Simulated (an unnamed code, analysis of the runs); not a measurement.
## Scatterers in a linear Sb chain

Which defect blocks the current most, and in which spin?

Calculated with the unnamed code; DFT PBE, plane waves, PAW; relaxation of a chain's period, in the first sound run; inputs show where later runs differ.

Most raw output is cut from this account.

## 1. The structure

The cell holds 1 atom: 1 Sb. Cell: a = 7.500 Å, b = 7.500 Å, c = 2.585 Å, α = 90.0°, β = 90.0°, γ = 90.0°. Vacuum lies along a and b. The structure's axis is c.

As a file:

```cif
data_structure
_symmetry_space_group_name_H-M 'P 1'
_symmetry_Int_Tables_number 1
_cell_length_a 7.5000
_cell_length_b 7.5000
_cell_length_c 2.5854
_cell_angle_alpha 90.000
_cell_angle_beta 90.000
_cell_angle_gamma 90.000
_cell_volume 145.43
loop_
_atom_site_label
_atom_site_type_symbol
_atom_site_fract_x
_atom_site_fract_y
_atom_site_fract_z
_atom_site_occupancy
Sb1 Sb 0.50000 0.50000 0.00000 1
```

## 2. The relaxed wire

Band widths follow the bond lengths, so the chain is relaxed first. The atoms and the third cell vector are free; the box across stays fixed as vacuum. Moments are seeded so that a magnetic state can form if it lies lower. A Fermi-Dirac smearing is set since the result may be a metal. The pressure printed is a third of the stress's trace over the whole box, vacuum included; only the stress along the axis is relaxed.

Input file input.yaml:

```yaml
crystal:
  lattice:
    - [7.5, 0.0, 0.0]
    - [0.0, 7.5, 0.0]
    - [0.0, 0.0, 2.5854]
  atoms:
    - { symbol: Sb, position: [0.5, 0.5, 0.0], spin: 0.3 }
magnetization:
  spin_polarized: true
kpoints:
  mp_grid: { grid: [1, 1, 31] }
scf:
  occupations: { method: fermi_dirac, width: 0.05 }
hamiltonian:
  xc: pbe
relax:
  cell: { fix: [a, b, alpha, beta, gamma] }
  max_steps: 60
```

Command:

```
> dft run input.yaml --threads 4 --pin off --max-ram 8192MiB --backend cpu --events-out ev --progress --plain --runs-dir out
```

It took 2.2 s on 4 threads of AMD EPYC 9R45, shared host; peak memory 0.47 GiB.

Relaxation path:

```csv
step,energy less that of the first step (eV),largest force component (eV/Å),pressure (GPa),volume (Å³)
1,0.0000,0.0000,1.40,145.43
2,-0.0737,0.0000,0.27,152.52
3,-0.0749,0.0000,0.20,153.27
4,-0.0752,0.0000,0.14,153.90
5*,-0.0754,0.0000,0.13,153.90
```

Relaxation steps marked * repeat the geometry before them on a plane-wave basis chosen anew for their cell, so energy and pressure can jump there.

```csv
cell as run,before,after,change
c (Å),2.585,2.736,+5.8 %
```

Final coordinates:

```xyz
1
Lattice="7.5000 0.0000 0.0000 0.0000 7.5000 0.0000 0.0000 0.0000 2.7359" Properties=species:S:1:pos:R:3
Sb    3.7500    3.7500    0.0000
```

This step gave:

```yaml
energy_at_zero_smearing: -6483.3062 eV
cell_length_along_the_wire: 2.736 Å
```

The cell's length comes to 2.736 Å with no moment.

## 3. The perfect wire

This step: DFT PBE, plane waves, PAW; channels and complex bands of a perfect chain (unnamed code).

At the relaxed period the Bloch states of the perfect chain are found at each energy: those that move forward count the open channels, and those that decay describe how a disturbance dies away inside the wire itself. An energy step of 0.035 eV is under the 0.039 eV that the program asks for its thermal average at 300 K.

Input file input.yaml:

```yaml
crystal:
  lattice:
    - [7.5, 0.0, 0.0]
    - [0.0, 7.5, 0.0]
    - [0.0, 0.0, 2.7359192824]
  atoms:
    - { symbol: Sb, position: [0.5, 0.5, 0.0] }
kpoints:
  mp_grid: { grid: [1, 1, 30] }
scf:
  occupations: { method: fermi_dirac, width: 0.05 }
hamiltonian:
  xc: pbe
output:
  transmission:
    e_range: [-2, 2]
    de: 0.035
    kmesh: [1, 1]
    reduced_basis: true
    leads: [[0, 0]]
```

Wall time 3.1 s (4 threads); peak memory 0.53 GiB.

Numbers from this step:

```yaml
energy_at_zero_smearing: -6483.3213 eV
channels_at_the_energy_nearest_the_fermi_level_one_spin: 3
conductance_of_the_lead_as_this_run_defines_it: 3.000 G₀
band_gap: 0 eV
```

Open channels of the lead, one spin against energy, zero at the Fermi level:

```csv
energy (eV),"open channels of the lead, one spin"
-2.000,1
-1.895,1
-1.790,1
-1.685,1
-1.615,3
-1.510,3
-1.405,3
-1.300,3
-1.195,3
-1.090,3
-0.985,3
-0.915,3
-0.810,3
-0.705,3
-0.600,3
-0.495,3
-0.390,3
-0.285,3
-0.215,3
-0.110,3
-0.005,3
0.100,3
0.205,3
0.310,3
0.415,3
0.485,3
0.590,3
0.695,3
0.800,3
0.905,3
1.010,3
1.115,3
1.185,3
1.290,3
1.395,3
1.500,3
1.605,3
1.710,3
1.815,3
1.885,3
```

The slowest values at each energy, most degenerate partners merged, listed up to 1.5 1/Å. The Im kz of the slowest decaying states by energy, zero at the Fermi level:

```csv
energy (eV),decay 1 (Å⁻¹),decay 2 (Å⁻¹),decay 3 (Å⁻¹),decay 4 (Å⁻¹)
-2.000,0.294,1.19,1.34,1.46
-1.790,0.189,1.17,1.32,1.45
-1.615,1.15,1.30,1.43,1.44
-1.405,1.12,1.28,1.41,1.42
-1.195,1.10,1.26,1.40,1.40
-0.985,1.07,1.23,1.38,1.38
-0.810,1.05,1.21,1.36,1.36
-0.600,1.02,1.19,1.34,1.34
-0.390,0.995,1.17,1.31,1.32
-0.215,0.971,1.15,1.30,1.31
-0.005,0.942,1.12,1.27,1.29
0.205,0.911,1.10,1.25,1.27
0.415,0.880,1.07,1.23,1.25
0.590,0.852,1.05,1.21,1.23
0.800,0.818,1.02,1.18,1.21
1.010,0.783,0.993,1.16,1.19
1.185,0.752,0.969,1.14,1.17
1.395,0.714,0.940,1.11,1.15
1.605,0.673,0.909,1.09,1.13
1.815,0.630,0.878,1.06,1.10
```

By hand: the program gives 4.1323 × 10^14 S/m² over the cell's cross-section of 56.25 Å² = 5.625 × 10^-19 m², so one cell conducts 2.324 × 10^-4 S. Divided by G0 = 2e²/h = 7.748 × 10^-5 S this is 3.00 G0, a resistance of 4.30 kΩ.

At the computed energy nearest the Fermi level there are 3 channels a spin, and the thermal average gives 3.00 G₀.

## 4. Relaxation of the scattering region, 12 atoms, spin collinear

This step: DFT PBE, plane waves, PAW; relaxation of a junction in a chain, ends held (unnamed code).

System of this step: linear Sb chain, two Sb replaced by Nb, 3 periods apart. The cell holds 12 atoms: 10 Sb and 2 Nb. Its edges and angles: a = 7.500 Å, b = 7.500 Å, c = 33.731 Å, α = 90.0°, β = 90.0°, γ = 90.0°. Regions: held atoms, 8 atoms (7 Sb and 1 Nb); free atoms, 4 atoms (3 Sb and 1 Nb). Vacuum lies along a and b. The structure's axis is c.

4 atoms at the defect are free to relax, while 8 are held, a defect atom among them, so that the ends still repeat as a lead.

Input file input.yaml:

```yaml
crystal:
  lattice:
    - [7.5, 0.0, 0.0]
    - [0.0, 7.5, 0.0]
    - [0.0, 0.0, 33.7310313884]
  atoms:
    - { symbol: Sb, position: [0.5, 0.5, 0.0] }
    - { symbol: Sb, position: [0.5, 0.5, 0.081109861] }
    - { symbol: Sb, position: [0.5, 0.5, 0.162219723] }
    - { symbol: Sb, position: [0.5, 0.5, 0.243329584] }
    - { symbol: Sb, position: [0.5, 0.5, 0.324439446] }
    - { symbol: Nb, position: [0.5, 0.5, 0.412219723], spin: 2.0 }
    - { symbol: Sb, position: [0.5, 0.5, 0.5] }
    - { symbol: Sb, position: [0.5, 0.5, 0.581109861] }
    - { symbol: Nb, position: [0.5, 0.5, 0.668890139], spin: -2.0 }
    - { symbol: Sb, position: [0.5, 0.5, 0.756670416] }
    - { symbol: Sb, position: [0.5, 0.5, 0.837780277] }
    - { symbol: Sb, position: [0.5, 0.5, 0.918890139] }
magnetization:
  spin_polarized: true
kpoints:
  mp_grid: { grid: [1, 1, 2] }
scf:
  occupations: { method: fermi_dirac, width: 0.05 }
hamiltonian:
  xc: pbe
relax:
  constraints: [{ sites: [0, 1, 2, 3, 8, 9, 10, 11] }]
  f_tol: 0.03
  max_steps: 40
```

Elapsed: 53 s, on 4 threads; peak memory 3.8 GiB; 3.3 min of CPU time.

Step by step:

```csv
step,energy less that of the first step (eV),largest force component (eV/Å)
1,0.0000,0.5211
2,-0.0394,0.4222
3,-0.1224,0.3479
4,-0.1638,0.2949
5,-0.2160,0.1228
6,-0.2478,0.2032
7,-0.2378,0.3300
8,-0.2550,0.0617
9,-0.2557,0.0035
```

Relaxation step 7 was tried and not accepted.

The run keeps the 8 symmetry operations that it works with, so distortions that break them were not tested.

The atoms that moved most (Å):

```csv
atom,dx,dy,dz,length
Sb5,0.000,0.000,0.914,0.914
Nb6,0.000,0.000,0.592,0.592
Sb7,0.000,0.000,0.393,0.393
Sb8,0.000,0.000,0.289,0.289
```

This step gave:

```yaml
energy_at_zero_smearing: -73928.4318 eV
total_moment: -2.196 μB
absolute_moment: 9.575 μB
```

Site moment by atom:

```csv
atom,site moment (μB)
Sb1,-0.07
Sb2,0.04
Sb3,-0.08
Sb4,0.10
Sb5,-0.36
Nb6,1.63
Sb7,-0.22
Sb8,0.10
Nb9,-2.04
Sb10,0.07
Sb11,-0.07
Sb12,0.03
```

The largest force component on a free atom ends at 0.003 eV/Å, under the limit of 0.03. The first Nb ends nearest to Sb at 2.64 Å and Sb at 2.76 Å; its sphere holds +1.63 μB. 1 atom of the wire itself, hydrogen apart, moved by over 0.45 Å, up to 0.91 Å.

## 5. Transmission, 12 atoms, spin collinear

This step: DFT PBE, plane waves, PAW; transmission of a junction in a chain (unnamed code).

The cell is now read as a scatterer between two semi-infinite leads, named by two sites one period apart. The scattering states in its self-consistent potential are matched to the leads' states at each energy. One point across is taken, as for a wire in vacuum.

Input file input.yaml:

```yaml
crystal:
  lattice:
    - [7.5, 0.0, 0.0]
    - [0.0, 7.5, 0.0]
    - [0.0, 0.0, 33.7310313884]
  atoms:
    - { symbol: Sb, position: [0.5, 0.5, 0.0] }
    - { symbol: Sb, position: [0.5, 0.5, 0.081109861] }
    - { symbol: Sb, position: [0.5, 0.5, 0.162219723] }
    - { symbol: Sb, position: [0.5, 0.5, 0.243329584] }
    - { symbol: Sb, position: [0.5, 0.5, 0.3515466054], spin: -0.36 }
    - { symbol: Nb, position: [0.5, 0.5, 0.4297767225], spin: 1.63 }
    - { symbol: Sb, position: [0.5, 0.5, 0.511642039], spin: -0.22 }
    - { symbol: Sb, position: [0.5, 0.5, 0.5896694779], spin: 0.1 }
    - { symbol: Nb, position: [0.5, 0.5, 0.668890139], spin: -2.0 }
    - { symbol: Sb, position: [0.5, 0.5, 0.756670416] }
    - { symbol: Sb, position: [0.5, 0.5, 0.837780277] }
    - { symbol: Sb, position: [0.5, 0.5, 0.918890139] }
magnetization:
  spin_polarized: true
kpoints:
  mp_grid: { grid: [1, 1, 4] }
scf:
  occupations: { method: fermi_dirac, width: 0.05 }
hamiltonian:
  xc: pbe
output:
  transmission:
    e_range: [-2, 2]
    de: 0.035
    kmesh: [1, 1]
    reduced_basis: true
    leads: [[11, 0]]
  dos: { projected: true, e_range: [-4, 3] }
  write_potential: true
  write_density: true
  volumetric_format: npy
  elf: true
```

Wall time 2.4 min (4 threads); peak memory 4.5 GiB.

This step gave:

- energy at zero smearing: -73928.4319 eV
- total moment: -2.083 μB
- absolute moment: 9.705 μB
- transmission at the energy nearest the Fermi level, spin up: 0.1528
- transmission at the energy nearest the Fermi level, spin down: 0.2076
- channels at the energy nearest the Fermi level, spin up: 3
- channels at the energy nearest the Fermi level, spin down: 3
- step of the lead's Hamiltonian: 220.1 meV
- conductance of the junction: 0.1825 G₀

Transmission against energy, zero at the Fermi level:

```csv
energy (eV),spin up,spin down
-2.00,0.0255,0.0362
-1.90,0.0280,0.0414
-1.79,0.0317,0.0486
-1.69,0.0370,0.0588
-1.58,0.0445,0.0738
-1.48,0.0784,0.0946
-1.37,0.0727,0.126
-1.23,0.105,0.190
-1.12,0.144,0.257
-1.02,0.200,0.344
-0.92,0.272,0.536
-0.81,0.401,1.41
-0.74,2.09,1.08
-0.70,0.977,1.000
-0.60,0.333,1.41
-0.49,0.242,1.02
-0.39,0.168,0.474
-0.28,0.259,0.257
-0.18,0.176,0.220
-0.07,0.155,0.207
-0.01,0.153,0.208
0.07,0.164,0.212
0.17,0.247,0.217
0.28,0.923,0.212
0.34,1.89,0.204
0.38,1.04,0.200
0.48,0.287,0.188
0.59,0.180,0.184
0.69,0.151,0.188
0.80,0.146,0.201
0.91,0.151,0.225
1.01,0.165,0.264
1.11,0.188,0.322
1.22,0.227,0.395
1.36,0.322,0.480
1.47,0.511,0.533
1.50,0.986,0.552
1.57,0.659,0.592
1.68,1.85,0.659
1.71,2.42,0.682
1.78,1.61,0.730
1.89,0.951,0.755
1.99,0.892,0.443
```

Open channels of the lead against energy, zero at the Fermi level:

```csv
energy (eV),spin up,spin down
-2.000,1,1
-1.895,1,1
-1.790,1,1
-1.685,1,3
-1.615,1,3
-1.510,3,3
-1.405,3,3
-1.300,3,3
-1.195,3,3
-1.090,3,3
-0.985,3,3
-0.915,3,3
-0.810,3,3
-0.705,3,3
-0.600,3,3
-0.495,3,3
-0.390,3,3
-0.285,3,3
-0.215,3,3
-0.110,3,3
-0.005,3,3
0.100,3,3
0.205,3,3
0.310,3,3
0.415,3,3
0.485,3,3
0.590,3,3
0.695,3,3
0.800,3,3
0.905,3,3
1.010,3,3
1.115,3,3
1.185,3,3
1.290,3,3
1.395,3,3
1.500,3,3
1.605,3,3
1.710,3,3
1.815,3,3
1.885,3,3
```

Projected DOS an atom over height of the atomic layer and energy from the Fermi level. Layers: Sb Sb Sb Sb Sb Nb Sb Sb Nb Sb Sb Sb (hydrogen named only where alone); broadened by a Gaussian of 0.15 eV, since few k-points sample the long cell.

Ten even steps from '0' (0.01 states/eV) to '9' (5.42 states/eV), each cell a mean:
```
012118015111
013204012122
002200011012
100100110110
311321221220
110224114211
030324108303
120338109202
201268124111
403364122321
224231101342
344101431254
321001551022
000000110000
001100000100
000000000000
000000000000
000000000000
000000220000
000000110000
000000000000
000000000000
```
Columns: height of the atomic layer (Å) from 0 to 31.0 (not evenly spaced); rows upwards: energy from the Fermi level (eV) from -3.98 to 1.47.

Site moment by atom:

```csv
atom,site moment (μB)
Sb1,-0.07
Sb2,0.05
Sb3,-0.08
Sb4,0.12
Sb5,-0.35
Nb6,1.62
Sb7,-0.22
Sb8,0.10
Nb9,-2.03
Sb10,0.08
Sb11,-0.08
Sb12,0.04
```

Spin density in the ca plane at fractional y = 0.500, with atoms of Sb and Nb within 0.2 Å of it.

Values in e/Å³, 11 rows by 16 columns, each cell a mean:
```
 0.00  0.00  0.00  0.00  0.00  0.00  0.00  0.00  0.00  0.00  0.00  0.00  0.00  0.00  0.00  0.00
 0.00  0.00  0.00  0.00  0.00  0.00  0.00  0.00  0.00  0.00  0.00  0.00  0.00  0.00  0.00  0.00
 0.00  0.00  0.00  0.00  0.00  0.00 -0.01 -0.01  0.01  0.03  0.01 -0.01 -0.01  0.00  0.01  0.00
-0.01  0.00  0.01  0.02  0.00 -0.01 -0.05 -0.04  0.04  0.17  0.05 -0.02 -0.04  0.00  0.02  0.00
-0.01 -0.01  0.01  0.01  0.00 -0.01 -0.04 -0.03  0.11  0.45  0.12 -0.01 -0.03  0.00  0.01  0.00
-0.01  0.00  0.00  0.01  0.00  0.00 -0.03 -0.02  0.18  0.45  0.19  0.00 -0.02  0.00  0.01  0.00
-0.01 -0.01  0.01  0.02  0.00 -0.01 -0.05 -0.05  0.08  0.41  0.10 -0.02 -0.04  0.00  0.02  0.00
-0.01  0.00  0.01  0.01  0.00 -0.01 -0.04 -0.03  0.02  0.10  0.03 -0.02 -0.03  0.00  0.02  0.00
 0.00  0.00  0.00  0.00  0.00  0.00 -0.01 -0.01  0.01  0.02  0.01  0.00 -0.01  0.00  0.00  0.00
 0.00  0.00  0.00  0.00  0.00  0.00  0.00  0.00  0.00  0.00  0.00  0.00  0.00  0.00  0.00  0.00
 0.00  0.00  0.00  0.00  0.00  0.00  0.00  0.00  0.00  0.00  0.00  0.00  0.00  0.00  0.00  0.00
```
Columns run along c (16.0 Å, from fractional 0.15 to 0.63 of the cell), rows up along a (7.5 Å). Atoms in or near the plane, at fractional coordinates: Sb at (0.16, 0.50), Sb at (0.24, 0.50), Sb at (0.35, 0.50), Nb at (0.43, 0.50), Sb at (0.51, 0.50), Sb at (0.59, 0.50).

ELF in the ca plane at fractional y = 0.500, with atoms of Sb and Nb within 0.2 Å of it. It is the smooth field of the valence electrons, not physical close to the nuclei.

Values, 11 rows by 16 columns, each cell a mean:
```
0.01 0.01 0.01 0.01 0.00 0.00 0.01 0.01 0.06 0.23 0.06 0.01 0.01 0.00 0.01 0.01
0.13 0.13 0.15 0.17 0.04 0.04 0.13 0.14 0.25 0.38 0.21 0.13 0.14 0.08 0.12 0.13
0.47 0.39 0.43 0.52 0.18 0.19 0.49 0.48 0.47 0.55 0.38 0.47 0.49 0.29 0.45 0.48
0.55 0.55 0.54 0.59 0.38 0.40 0.60 0.61 0.48 0.58 0.39 0.63 0.56 0.51 0.54 0.63
0.20 0.43 0.36 0.23 0.42 0.50 0.28 0.34 0.46 0.73 0.40 0.40 0.22 0.49 0.23 0.37
0.02 0.35 0.25 0.06 0.40 0.50 0.13 0.20 0.49 0.54 0.45 0.27 0.06 0.43 0.09 0.23
0.31 0.48 0.42 0.34 0.43 0.49 0.38 0.43 0.45 0.71 0.37 0.48 0.32 0.52 0.33 0.46
0.59 0.53 0.55 0.64 0.33 0.34 0.63 0.62 0.50 0.56 0.41 0.63 0.60 0.47 0.57 0.64
0.37 0.31 0.35 0.42 0.13 0.13 0.38 0.38 0.41 0.51 0.34 0.36 0.39 0.22 0.35 0.38
0.07 0.08 0.09 0.10 0.02 0.02 0.07 0.08 0.18 0.34 0.16 0.07 0.07 0.04 0.06 0.07
0.00 0.00 0.00 0.00 0.00 0.00 0.00 0.00 0.03 0.17 0.04 0.00 0.00 0.00 0.00 0.00
```
Columns run along c (16.0 Å, from fractional 0.15 to 0.63 of the cell), rows up along a (7.5 Å). Atoms in or near the plane, at fractional coordinates: Sb at (0.16, 0.50), Sb at (0.24, 0.50), Sb at (0.35, 0.50), Nb at (0.43, 0.50), Sb at (0.51, 0.50), Sb at (0.59, 0.50).

Electrostatic potential energy in the ca plane at fractional y = 0.500, with atoms of Sb and Nb within 0.2 Å of it. With pseudopotentials it is smooth inside the atoms' cores, unlike the true potential.

Ten even steps from '0' (-29 eV) to '9' (3 eV), each cell a mean:
```
99999999999999999999999999999999999999999999
99999999999999999999999999999999999999999999
99999999999999999999999999999999999999999999
99999999999999999999999999999999999999999999
99999999999999999999999999999999999999999999
99999999999999999999999998889999999999999999
76789987667899998767899876678998767889876788
21258874223789997422478741136886312578631247
00016740000489984000147500003762000157300015
00004620000279973000036300001651000046100003
00015730000379973000036400002661000046200004
10037852001589986200268620015774100367510026
54578986446899998644689864467887545788764568
88899998888999999888899988888999888899988889
99999999999999999999999999999999999999999999
99999999999999999999999999999999999999999999
99999999999999999999999999999999999999999999
99999999999999999999999999999999999999999999
99999999999999999999999999999999999999999999
99999999999999999999999999999999999999999999
```
Columns run along c (16.0 Å, from fractional 0.15 to 0.63 of the cell; values clipped at the 3rd and 97th percentile), rows up along a (7.5 Å). Atoms in or near the plane, at fractional coordinates: Sb at (0.16, 0.50), Sb at (0.24, 0.50), Sb at (0.35, 0.50), Nb at (0.43, 0.50), Sb at (0.51, 0.50), Sb at (0.59, 0.50).

By hand: the program gives 2.5140 × 10^13 S/m² over the cell's cross-section of 56.25 Å² = 5.625 × 10^-19 m², so one cell conducts 1.414 × 10^-5 S. Divided by G0 = 2e²/h = 7.748 × 10^-5 S this is 0.183 G0, a resistance of 70.7 kΩ.

The conductance is 0.183 G₀, with 3 spin-up and 3 spin-down channels open in the lead. The lead's Hamiltonian steps by 220.1 meV, which the program calls too much for a lead. The largest term of the program's error estimate is 9 %.

## 6. Landauer integrals, 12 atoms

This step: Landauer integrals over the computed T(E), interpolated linearly between its energies (analysis of the runs above).

Conductance and thermopower are moments of T(E) over the thermal window; sliding the window along E stands for a gate that leaves T(E) rigid.

Numbers from this step:

```yaml
conductance_at_300_k_interpolated_from_t_e: 0.1827 G₀
thermopower_at_300_k: -2.801 μV/K
lorenz_number_over_l0: 1.044
spin_polarisation_of_the_transmission: -15.12 %
```

T(E) held rigid; rough near sharp steps of T(E). Conductance at 300 K against shift of the leads' level:

shift of the leads' level (eV), conductance at 300 K (G₀) and a bar:
```
     -1.6       0.06 
     -1.4       0.09 #
     -1.2       0.16 ####
     -1.0       0.30 ########
     -0.8       0.93 ##############################
     -0.6       0.86 ###########################
     -0.4       0.33 ##########
     -0.2       0.21 #####
      0.0       0.18 ####
      0.2       0.31 #########
      0.4       0.55 #################
      0.6       0.18 ####
      0.8       0.17 ####
      1.0       0.21 #####
      1.2       0.30 ########
      1.4       0.45 #############
      1.6       0.79 #########################
```

T(E) held rigid; rough near sharp steps of T(E). The thermopower at 300 K by shift of the leads' level:

shift of the leads' level (eV), thermopower at 300 K (μV/K) and a bar from the least value:
```
    -1.65      -15.6 ########
    -1.55      -19.3 #######
    -1.40      -15.5 ########
    -1.30      -20.5 #######
    -1.20      -21.5 #######
    -1.10      -21.8 #######
    -0.95      -39.0 ##
    -0.85      -45.0 
    -0.75       -7.7 ###########
    -0.65       12.4 ################
    -0.50       40.7 #########################
    -0.40       50.0 ###########################
    -0.30        3.8 ##############
    -0.15        8.2 ###############
    -0.05        1.1 #############
     0.05       -8.0 ###########
     0.15      -34.0 ###
     0.30      -31.7 ####
     0.40       59.5 ##############################
     0.50       41.1 #########################
     0.65        5.4 ##############
     0.75       -1.4 #############
     0.85       -5.6 ###########
     0.95       -9.0 ##########
     1.10      -12.9 #########
     1.20      -13.8 #########
     1.30      -13.8 #########
     1.40      -20.5 #######
     1.55      -19.9 #######
     1.65      -36.3 ###
```

The two levels move by half the bias each and T(E) is held rigid. The current from the zero-bias T(E) by bias:

```csv
bias (V),current from the zero-bias T(E) (μA)
0.000,0
0.100,1.42
0.200,2.89
0.300,4.46
0.400,6.27
0.500,8.62
0.600,11.9
0.700,15.8
0.800,19.5
0.900,22.7
1.000,26.0
1.100,29.8
1.200,33.9
1.300,37.9
1.400,42.2
1.500,47.0
1.600,51.7
1.700,55.6
1.800,58.6
1.900,61.0
2.000,63.1
```

By hand, Mott's formula: S = −(π²k²T/3e) d ln T/dE, and π²k²T/3e = 7.33 μV/K × eV at 300 K. The computed T is 0.362 at -0.075 eV and 0.376 at +0.065 eV (both spins added), so d ln T/dE ≈ 0.264 per eV and S ≈ -1.94 μV/K, against -2.80 from the integrals.

The thermopower is -2.80 μV/K. The Lorenz ratio is 1.04, where the Wiedemann-Franz law gives 1. Moving the level by up to 0.1 eV either way gives -17 to 4.6 μV/K.

(Part 1 of 2 ends here.)

[Logs are printed without paths, hosts, clocks, repeated set-up lines and the standing remarks that a program may print on its own settings, such as how far it seeks lower states.]

[Hosts, paths, dates, database ids (printed as entryN), source tags and the programs' standing remarks are cut or masked in the printed files.]
